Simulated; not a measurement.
# Calculated records

```json
{"subject": "SnOs (hypothetical, Pm-3m): phonons at finite temperature", "lattice_ang": [[3.2154, 0.0, 0.0], [0.0, 3.2154, 0.0], [0.0, 0.0, 3.2154]], "atoms": [["Sn", 0.5, 0.5, 0.5], ["Os", 1.0, 1.0, 0.0]], "method": "DFT PBEsol, scalar-relativistic, plane waves, PAW; PAW set soft_1", "program": "unnamed code", "settings_of_one_run": "cutoff 420 eV, 12×12×12 k-mesh, Methfessel-Paxton occupations, smearing width 0.2 eV, search for lower states off, temperatures (150, 300, 450, 600, 700) K, max frames 72, frequency error target 1.5 cm⁻¹ or %, atoms in the supercell 128, 4×4×4 supercell, PAW set soft 1", "cost": "5 runs, 19 min in all on 1 × NVIDIA GB200 with 18 threads of Arm Neoverse V2, shared host (the runs of this entry)", "notes": "The structure was built from a prototype and need not be the compound’s stable phase. The program’s warnings: device shed. The pressure column includes -0.080 GPa of the lattice at rest on the supercell’s coarser k-mesh; in the Gaussian the ions’ motion adds +3.88 GPa at 700 K, from the supercell’s own modes alone. The cell is held fixed, the 128-atom supercell samples only its own wavevectors, and linewidths are not included; the verdicts are statistical.", "results": {"150_k": "stable; softest mode 57.6 cm⁻¹ (harmonic 57.6); pressure 0.898 GPa", "300_k": "stable; softest mode 57.5 cm⁻¹ (harmonic 57.6); pressure 1.67 GPa", "450_k": "stable; softest mode 57.3 cm⁻¹ (harmonic 57.6); pressure 2.46 GPa", "600_k": "stable; softest mode 57.3 cm⁻¹ (harmonic 57.6); pressure 3.26 GPa", "700_k": "stable; softest mode 57.1 cm⁻¹ (harmonic 57.6); pressure 3.80 GPa"}}
```

[Logs are printed without paths, hosts, clocks, repeated set-up lines and the standing remarks that a program may print on its own settings, such as how far it seeks lower states.]

[Hosts, paths, dates, database ids (printed as entryN), source tags and the programs' standing remarks are cut or masked in the printed files.]

[A step with changed settings may run another functional than the one named; its input shows which.]
